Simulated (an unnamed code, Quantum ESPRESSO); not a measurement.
# Mode couplings of TiHg (P4/mmm) in a second program, part 4 of 6

Each step names its level of theory.

So far, highest frequency, solved or plainly interpolated (cm⁻¹): step 4 (phonons and couplings with ph.x: Fermi–Dirac smearing of …) 234. The relaxed cell has a = 2.965, c = 4.066 Å (conventional setting).

**6. Phonons and couplings with ph.x: Fermi–Dirac smearing of 0.1 eV (run 2)**

Level of this step: DFT PBEsol, scalar-relativistic, plane waves, GBRV ultrasoft pseudopotentials (Quantum ESPRESSO).

ph.x gives each mode's frequency and linewidth; λ of a mode follows from Gaussian double-delta sums over the k mesh, here at four widths.

The input, ph.in:

```
phonons and couplings
 &inputph
    prefix='x',
    outdir='./tmp',
    tr2_ph=1.0d-15,
    fildyn='x.dyn',
    fildvscf='dvscf',
    ldisp=.true.,
    nq1=2,
    nq2=2,
    nq3=2,
    electron_phonon='simple',
    el_ph_ngauss=0,
    el_ph_sigma=0.00734986,
    el_ph_nsigma=4,
    alpha_mix(1)=0.5,
    amass(1)=47.867,
    amass(2)=200.592,
 /
```

Run with:

```
$ OMP_NUM_THREADS=1 mpirun -n 4 ph.x -nk 4 -in ph.in > ph.x.log
```

Log:

```text
[banner, memory and clock lines left out]
Program PHONON v.7.5

     ./tmp/x.save/

     IMPORTANT: XC functional enforced from input :
     Exchange-correlation= PBESOL
                           (   1   4  10   8   0   0   0)
     Any further DFT definition will be discarded
     Please, verify this is what you really want

     G-vector sticks info

     Check: negative core charge=   -0.000003

     negative rho (up, down):  3.750E-04 6.719E-04
     Reading collected, re-writing distributed wavefunctions in ./tmp/

     Dynamical matrices for ( 2, 2, 2)  uniform grid of q-points
     (   6 q-points):
       N         xq(1)         xq(2)         xq(3)
       1   0.000000000   0.000000000   0.000000000
       2   0.000000000   0.000000000  -0.364603103
       3   0.000000000  -0.500000000   0.000000000
       4   0.000000000  -0.500000000  -0.364603103
       5  -0.500000000  -0.500000000   0.000000000
       6  -0.500000000  -0.500000000  -0.364603103

     Number and degeneracy of irreps per q-point
       N         xq(1)         xq(2)         xq(3)   N irreps
       1   0.000000000   0.000000000   0.000000000       4
        1   1   2   2
       2   0.000000000   0.000000000  -0.364603103       4
        1   2   1   2
       3   0.000000000  -0.500000000   0.000000000       6
     No degeneracy
       4   0.000000000  -0.500000000  -0.364603103       6
     No degeneracy
       5  -0.500000000  -0.500000000   0.000000000       4
        1   1   2   2
       6  -0.500000000  -0.500000000  -0.364603103       4
        1   2   1   2

     Saving dvscf to file. Distribute only q points, not irreducible representations.

     Calculation of q =    0.0000000   0.0000000   0.0000000

     phonons and couplings

     bravais-lattice index     =            6
     lattice parameter (alat)  =       5.6027  a.u.
     unit-cell volume          =     241.1801 (a.u.)^3
     number of atoms/cell      =            2
     number of atomic types    =            2
     kinetic-energy cut-off    =      35.0000  Ry
     charge density cut-off    =     280.0000  Ry
     convergence threshold     =      1.0E-15
     beta                      =       0.5000
     number of iterations used =            4
     Exchange-correlation= PBESOL
                           (   1   4  10   8   0   0   0)

     celldm(1)=    5.60270  celldm(2)=    0.00000  celldm(3)=    1.37135
     celldm(4)=    0.00000  celldm(5)=    0.00000  celldm(6)=    0.00000

     crystal axes: (cart. coord. in units of alat)
               a(1) = (  1.0000  0.0000  0.0000 )
               a(2) = (  0.0000  1.0000  0.0000 )
               a(3) = (  0.0000  0.0000  1.3714 )

     reciprocal axes: (cart. coord. in units 2 pi/alat)
               b(1) = (  1.0000  0.0000  0.0000 )
               b(2) = (  0.0000  1.0000  0.0000 )
               b(3) = (  0.0000  0.0000  0.7292 )

     Atoms inside the unit cell:

     Cartesian axes

     site n.  atom      mass           positions (alat units)
        1  Ti     47.8670   tau(    1) = (    0.50000    0.50000    0.68568  )
        2  Hg    200.5920   tau(    2) = (    0.00000    0.00000    0.00000  )

     Computing dynamical matrix for
                    q = (   0.0000000   0.0000000   0.0000000 )

     17 Sym.Ops. (with q -> -q+G )

     G cutoff =  222.6347  (  19081 G-vectors)     FFT grid: ( 30, 30, 45)
     G cutoff =  111.3174  (   6809 G-vectors)  smooth grid: ( 24, 24, 30)

     number of k points=   120  Fermi-Dirac smearing, width (Ry)=  0.0073

     PseudoPot. # 1 for Ti read from file:
     ./pseudo/Ti.upf
     Pseudo is Ultrasoft + core correction, Zval = 12.0
     Using radial grid of  851 points,  6 beta functions with:
                l(1) =   0
                l(2) =   0
                l(3) =   1
                l(4) =   1
                l(5) =   2
                l(6) =   2
     Q(r) pseudized with  6 coefficients,  rinner =    1.000   1.000   1.000
                                                       1.000   1.000

     PseudoPot. # 2 for Hg read from file:
     ./pseudo/Hg.upf
     Pseudo is Ultrasoft + core correction, Zval = 12.0
     Using radial grid of  985 points,  6 beta functions with:
                l(1) =   0
                l(2) =   0
                l(3) =   1
                l(4) =   1
                l(5) =   2
                l(6) =   2
     Q(r) pseudized with  8 coefficients,  rinner =    2.000   2.000   2.000
                                                       2.000   2.000

     Mode symmetry, D_4h(4/mmm) point group:

     Atomic displacements:
     There are    4 irreducible representations

     Representation     1      1 modes -  To be done

     Representation     2      1 modes -  To be done

     Representation     3      2 modes -  To be done

     Representation     4      2 modes -  To be done

     Alpha used in Ewald sum =   2.7000

     negative rho (up, down):  3.750E-04 6.719E-04

     Representation #   1 mode #   1

     Self-consistent Calculation

     Pert. #  1: Fermi energy shift (Ry) =     0.0000E+00     0.0000E+00

      thresh= 1.000E-02 alpha_mix =  0.500 |ddv_scf|^2 =  5.307E-05

     Pert. #  1: Fermi energy shift (Ry) =     0.0000E+00     0.0000E+00

      thresh= 7.285E-04 alpha_mix =  0.500 |ddv_scf|^2 =  4.164E-06

     Pert. #  1: Fermi energy shift (Ry) =     0.0000E+00     0.0000E+00

      thresh= 2.041E-04 alpha_mix =  0.500 |ddv_scf|^2 =  3.493E-08

     Pert. #  1: Fermi energy shift (Ry) =     0.0000E+00     0.0000E+00

      thresh= 1.869E-05 alpha_mix =  0.500 |ddv_scf|^2 =  1.673E-09

     Pert. #  1: Fermi energy shift (Ry) =     0.0000E+00     0.0000E+00

      thresh= 4.090E-06 alpha_mix =  0.500 |ddv_scf|^2 =  2.019E-11

     Pert. #  1: Fermi energy shift (Ry) =     0.0000E+00     0.0000E+00

      thresh= 4.494E-07 alpha_mix =  0.500 |ddv_scf|^2 =  4.014E-13

     Pert. #  1: Fermi energy shift (Ry) =     0.0000E+00     0.0000E+00

      thresh= 6.336E-08 alpha_mix =  0.500 |ddv_scf|^2 =  2.514E-14

     Pert. #  1: Fermi energy shift (Ry) =     0.0000E+00     0.0000E+00

      thresh= 1.586E-08 alpha_mix =  0.500 |ddv_scf|^2 =  2.675E-16

     End of self-consistent calculation

     Convergence has been achieved

     Representation #   2 mode #   2

     Self-consistent Calculation

     Pert. #  1: Fermi energy shift (Ry) =     0.0000E+00     0.0000E+00

      thresh= 1.000E-02 alpha_mix =  0.500 |ddv_scf|^2 =  3.893E-05

     Pert. #  1: Fermi energy shift (Ry) =     0.0000E+00     0.0000E+00

      thresh= 6.240E-04 alpha_mix =  0.500 |ddv_scf|^2 =  3.015E-06

     Pert. #  1: Fermi energy shift (Ry) =     0.0000E+00     0.0000E+00

[...]
Q(r) pseudized with  8 coefficients,  rinner =    2.000   2.000   2.000
                                                       2.000   2.000

     atomic species   valence    mass     pseudopotential
     Ti               12.00    47.86700     Ti( 1.00)
     Hg               12.00   200.59200     Hg( 1.00)

     Starting magnetic structure
     atomic species   magnetization
     Ti              0.031
     Hg              0.000

     16 Sym. Ops., with inversion, found

   Cartesian axes

     site n.     atom                  positions (alat units)
         1        Ti     tau(   1) = (   0.5000000   0.5000000   0.6856771  )
         2        Hg     tau(   2) = (   0.0000000   0.0000000   0.0000000  )

     number of k points=   120  Fermi-Dirac smearing, width (Ry)=  0.0073

     Number of k-points >= 100: set verbosity='high' to print them.

     Dense  grid:    19081 G-vectors     FFT dimensions: (  30,  30,  45)

     Smooth grid:     6809 G-vectors     FFT dimensions: (  24,  24,  30)

     Check: negative core charge=   -0.000003

     The potential is recalculated from file :
     ./tmp/_ph0/x.q_6/x.save/charge-density

     negative rho (up, down):  3.750E-04 6.719E-04
     Starting wfcs are   19 atomic +    3 random wfcs

     Band Structure Calculation
     Davidson diagonalization with overlap

     ethr =  4.17E-11,  avg # of iterations = 14.4

     End of band structure calculation

     Number of k-points >= 100: set verbosity='high' to print the bands.

     the Fermi energy is    14.6442 ev

     Writing config to output data dir ./tmp/_ph0/x.q_6/x.save/ :
     XML data file

     phonons and couplings

     bravais-lattice index     =            6
     lattice parameter (alat)  =       5.6027  a.u.
     unit-cell volume          =     241.1801 (a.u.)^3
     number of atoms/cell      =            2
     number of atomic types    =            2
     kinetic-energy cut-off    =      35.0000  Ry
     charge density cut-off    =     280.0000  Ry
     convergence threshold     =      1.0E-15
     beta                      =       0.5000
     number of iterations used =            4
     Exchange-correlation= PBESOL
                           (   1   4  10   8   0   0   0)

     celldm(1)=    5.60270  celldm(2)=    0.00000  celldm(3)=    1.37135
     celldm(4)=    0.00000  celldm(5)=    0.00000  celldm(6)=    0.00000

     crystal axes: (cart. coord. in units of alat)
               a(1) = (  1.0000  0.0000  0.0000 )
               a(2) = (  0.0000  1.0000  0.0000 )
               a(3) = (  0.0000  0.0000  1.3714 )

     reciprocal axes: (cart. coord. in units 2 pi/alat)
               b(1) = (  1.0000  0.0000  0.0000 )
               b(2) = (  0.0000  1.0000  0.0000 )
               b(3) = (  0.0000  0.0000  0.7292 )

     Atoms inside the unit cell:

     Cartesian axes

     site n.  atom      mass           positions (alat units)
        1  Ti     47.8670   tau(    1) = (    0.50000    0.50000    0.68568  )
        2  Hg    200.5920   tau(    2) = (    0.00000    0.00000    0.00000  )

     Computing dynamical matrix for
                    q = (  -0.5000000  -0.5000000  -0.3646031 )

     17 Sym.Ops. (with q -> -q+G )

     G cutoff =  222.6347  (  19081 G-vectors)     FFT grid: ( 30, 30, 45)
     G cutoff =  111.3174  (   6809 G-vectors)  smooth grid: ( 24, 24, 30)

     number of k points=   240  Fermi-Dirac smearing, width (Ry)=  0.0073

     PseudoPot. # 1 for Ti read from file:
     ./pseudo/Ti.upf
     Pseudo is Ultrasoft + core correction, Zval = 12.0
     Using radial grid of  851 points,  6 beta functions with:
[...]
l(5) =   2
                l(6) =   2
     Q(r) pseudized with  6 coefficients,  rinner =    1.000   1.000   1.000
                                                       1.000   1.000

     PseudoPot. # 2 for Hg read from file:
     ./pseudo/Hg.upf
     Pseudo is Ultrasoft + core correction, Zval = 12.0
     Using radial grid of  985 points,  6 beta functions with:
                l(1) =   0
                l(2) =   0
                l(3) =   1
                l(4) =   1
                l(5) =   2
                l(6) =   2
     Q(r) pseudized with  8 coefficients,  rinner =    2.000   2.000   2.000
                                                       2.000   2.000

     Mode symmetry, D_4h(4/mmm) point group:

     Atomic displacements:
     There are    4 irreducible representations

     Representation     1      1 modes -  To be done

     Representation     2      2 modes -  To be done

     Representation     3      1 modes -  To be done

     Representation     4      2 modes -  To be done

     Alpha used in Ewald sum =   2.7000

     negative rho (up, down):  3.750E-04 6.719E-04

     Representation #   1 mode #   1

     Self-consistent Calculation

[...]
End of self-consistent calculation

     Convergence has been achieved

     Representation #   2 modes #   2   3

     Self-consistent Calculation

[...]
End of self-consistent calculation

     Convergence has been achieved

     Representation #   3 mode #   4

     Self-consistent Calculation

[...]
End of self-consistent calculation

     Convergence has been achieved

     Representation #   4 modes #   5   6

     Self-consistent Calculation

      thresh= 1.000E-02 alpha_mix =  0.500 |ddv_scf|^2 =  8.452E-06

      thresh= 2.907E-04 alpha_mix =  0.500 |ddv_scf|^2 =  2.383E-07

      thresh= 4.882E-05 alpha_mix =  0.500 |ddv_scf|^2 =  1.033E-09

      thresh= 3.215E-06 alpha_mix =  0.500 |ddv_scf|^2 =  3.388E-11

      thresh= 5.821E-07 alpha_mix =  0.500 |ddv_scf|^2 =  5.957E-13

      thresh= 7.718E-08 alpha_mix =  0.500 |ddv_scf|^2 =  4.878E-14

      thresh= 2.209E-08 alpha_mix =  0.500 |ddv_scf|^2 =  1.316E-15

      thresh= 3.628E-09 alpha_mix =  0.500 |ddv_scf|^2 =  8.156E-17

     End of self-consistent calculation

     Convergence has been achieved

     Number of q in the star =    1
     List of q in the star:
          1  -0.500000000  -0.500000000  -0.364603103

     Diagonalizing the dynamical matrix

     q = (   -0.500000000  -0.500000000  -0.364603103 )

 **************************************************************************
     freq (    1) =       2.777722 [THz] =      92.654831 [cm-1]
     freq (    2) =       3.548547 [THz] =     118.366781 [cm-1]
     freq (    3) =       3.548547 [THz] =     118.366781 [cm-1]
     freq (    4) =       6.423189 [THz] =     214.254524 [cm-1]
     freq (    5) =       6.423189 [THz] =     214.254524 [cm-1]
     freq (    6) =       7.035815 [THz] =     234.689535 [cm-1]
 **************************************************************************

     Mode symmetry, D_4h(4/mmm) point group:

     freq (   1-   1) =         92.7  [cm-1]   --> A_2u X_4' M_4'
     freq (   2-   3) =        118.4  [cm-1]   --> E_u  X_5' M_5'
     freq (   4-   5) =        214.3  [cm-1]   --> E_g  X_5  M_5
     freq (   6-   6) =        234.7  [cm-1]   --> B_2g X_3  M_3

     Gaussian Broadening:   0.007 Ry, ngauss=   0
     DOS = 14.634160 states/spin/Ry/Unit Cell at Ef= 14.641621 eV
     double delta at Ef =191.885323
[...]
Gaussian Broadening:   0.015 Ry, ngauss=   0
     DOS = 14.579793 states/spin/Ry/Unit Cell at Ef= 14.642402 eV
     double delta at Ef =335.050499
[...]
Gaussian Broadening:   0.022 Ry, ngauss=   0
     DOS = 14.435520 states/spin/Ry/Unit Cell at Ef= 14.645287 eV
     double delta at Ef =322.923958
[...]
lambda(    5)=  0.0382   gamma=   21.70 GHz
     lambda(    6)=  0.0934   gamma=   63.73 GHz

     Gaussian Broadening:   0.029 Ry, ngauss=   0
     DOS = 14.384011 states/spin/Ry/Unit Cell at Ef= 14.651578 eV
     double delta at Ef =334.439175
     lambda(    1)=  0.0236   gamma=    2.50 GHz
     lambda(    2)=  0.0258   gamma=    4.46 GHz
     lambda(    3)=  0.0258   gamma=    4.46 GHz
     lambda(    4)=  0.0480   gamma=   27.18 GHz
     lambda(    5)=  0.0480   gamma=   27.18 GHz
     lambda(    6)=  0.0904   gamma=   61.49 GHz
```

Numbers from this step:

* highest frequency, solved or plainly interpolated: 234.7 cm⁻¹
* omega log against width: 19.16, 18.97, 18.73, 18.56 meV, at widths 0.1 to 0.4 eV

As ph.x prints them, no sum rule imposed; at the zone centre the sum is no linewidth. Double-delta sums:

| q1 | q2 | q3 | star | mode | omega (meV) | lambda_q, sigma 0.1 eV | lambda_q, sigma 0.2 eV | lambda_q, sigma 0.3 eV | lambda_q, sigma 0.4 eV | half width at sigma 0.2 (meV) |
| --- | --- | --- | --- | --- | --- | --- | --- | --- | --- | --- |
| 0 | 0 | 0 | 1 | 1 | -0.364 | 0 | 0 | 0 | 0 | 0 |
| 0 | 0 | 0 | 1 | 2 | -0.294 | 0 | 0 | 0 | 0 | 0 |
| 0 | 0 | 0 | 1 | 3 | -0.294 | 0 | 0 | 0 | 0 | 0 |
| 0 | 0 | 0 | 1 | 4 | 18.67 | 0.0029 | 0.0025 | 0.0029 | 0.0049 | 0.002978 |
| 0 | 0 | 0 | 1 | 5 | 18.67 | 0.0029 | 0.0025 | 0.0029 | 0.0049 | 0.002978 |
| 0 | 0 | 0 | 1 | 6 | 24.75 | 0.0136 | 0.0416 | 0.0536 | 0.0536 | 0.08573 |
| 0 | 0 | -0.5 | 1 | 1 | 8.5 | 0.0016 | 0.0037 | 0.0049 | 0.0067 | 9.10e-4 |
| 0 | 0 | -0.5 | 1 | 2 | 8.5 | 0.0016 | 0.0037 | 0.0049 | 0.0067 | 9.10e-4 |
| 0 | 0 | -0.5 | 1 | 3 | 12.79 | 0.0221 | 0.0372 | 0.0371 | 0.0335 | 0.02051 |
| 0 | 0 | -0.5 | 1 | 4 | 20.16 | 0.0039 | 0.0087 | 0.0097 | 0.0109 | 0.01191 |
| 0 | 0 | -0.5 | 1 | 5 | 20.16 | 0.0039 | 0.0087 | 0.0097 | 0.0109 | 0.01191 |
| 0 | 0 | -0.5 | 1 | 6 | 27.28 | 0.011 | 0.0249 | 0.0289 | 0.0361 | 0.06237 |
| 0 | -0.5 | 0 | 2 | 1 | 7.996 | 0.0356 | 0.0324 | 0.0295 | 0.0295 | 0.006989 |
| 0 | -0.5 | 0 | 2 | 2 | 10.05 | 0.0423 | 0.0501 | 0.0524 | 0.0529 | 0.01704 |
| 0 | -0.5 | 0 | 2 | 3 | 15.61 | 0.0992 | 0.0542 | 0.0417 | 0.0353 | 0.04446 |
| 0 | -0.5 | 0 | 2 | 4 | 20.34 | 0.0894 | 0.0697 | 0.0571 | 0.0582 | 0.09698 |
| 0 | -0.5 | 0 | 2 | 5 | 25.3 | 0.4063 | 0.2288 | 0.1598 | 0.1293 | 0.493 |
| 0 | -0.5 | 0 | 2 | 6 | 26.4 | 0.0404 | 0.0684 | 0.0769 | 0.0771 | 0.1606 |
| 0 | -0.5 | -0.5 | 2 | 1 | 7.825 | 0.0139 | 0.0141 | 0.0158 | 0.0207 | 0.002895 |
| 0 | -0.5 | -0.5 | 2 | 2 | 8.731 | 0.0115 | 0.0203 | 0.0258 | 0.0316 | 0.005211 |
| 0 | -0.5 | -0.5 | 2 | 3 | 11.9 | 0.0153 | 0.0219 | 0.0256 | 0.0285 | 0.01046 |
| 0 | -0.5 | -0.5 | 2 | 4 | 16.47 | 0.0461 | 0.0813 | 0.0908 | 0.106 | 0.07428 |
| 0 | -0.5 | -0.5 | 2 | 5 | 25.82 | 0.006 | 0.0158 | 0.026 | 0.0346 | 0.03553 |
| 0 | -0.5 | -0.5 | 2 | 6 | 27.94 | 0.0349 | 0.0584 | 0.0649 | 0.0689 | 0.1536 |
| -0.5 | -0.5 | 0 | 1 | 1 | 9.217 | 0.2837 | 0.1865 | 0.1333 | 0.1102 | 0.05335 |
| -0.5 | -0.5 | 0 | 1 | 2 | 13.54 | 0.0247 | 0.018 | 0.0202 | 0.023 | 0.01108 |
| -0.5 | -0.5 | 0 | 1 | 3 | 13.54 | 0.0247 | 0.018 | 0.0202 | 0.023 | 0.01108 |
| -0.5 | -0.5 | 0 | 1 | 4 | 22.69 | 0.3525 | 0.2509 | 0.201 | 0.194 | 0.4349 |
| -0.5 | -0.5 | 0 | 1 | 5 | 28.5 | 0.1086 | 0.0736 | 0.0546 | 0.0523 | 0.2013 |
| -0.5 | -0.5 | 0 | 1 | 6 | 28.5 | 0.1086 | 0.0736 | 0.0546 | 0.0523 | 0.2013 |
| -0.5 | -0.5 | -0.5 | 1 | 1 | 11.49 | 0.007 | 0.0143 | 0.0166 | 0.0236 | 0.006369 |
| -0.5 | -0.5 | -0.5 | 1 | 2 | 14.68 | 0.012 | 0.0198 | 0.0202 | 0.0258 | 0.01439 |
| -0.5 | -0.5 | -0.5 | 1 | 3 | 14.68 | 0.012 | 0.0198 | 0.0202 | 0.0258 | 0.01439 |
| -0.5 | -0.5 | -0.5 | 1 | 4 | 26.56 | 0.0141 | 0.0358 | 0.0382 | 0.048 | 0.08507 |
| -0.5 | -0.5 | -0.5 | 1 | 5 | 26.56 | 0.0141 | 0.0358 | 0.0382 | 0.048 | 0.08507 |
| -0.5 | -0.5 | -0.5 | 1 | 6 | 29.1 | 0.0573 | 0.1032 | 0.0934 | 0.0904 | 0.2943 |

Mean over the q mesh without its centre; few wavevectors enter, so none of the widths can be taken as converged. Table of coupling constant λ, lambda by Gaussian width:

| Gaussian width (eV) | coupling constant λ, lambda |
| --- | --- |
| 0.100 | 0.392 |
| 0.200 | 0.338 |
| 0.300 | 0.305 |
| 0.400 | 0.309 |

λ runs from 0.392 at 0.1 eV to 0.309 at 0.4 eV.

(Continued in part 5 of 6.)

[Logs are printed without paths, hosts, clocks, repeated set-up lines and the standing remarks that a program may print on its own settings, such as how far it seeks lower states.]

[Hosts, paths, dates, database ids (printed as entryN), source tags and the programs' standing remarks are cut or masked in the printed files.]
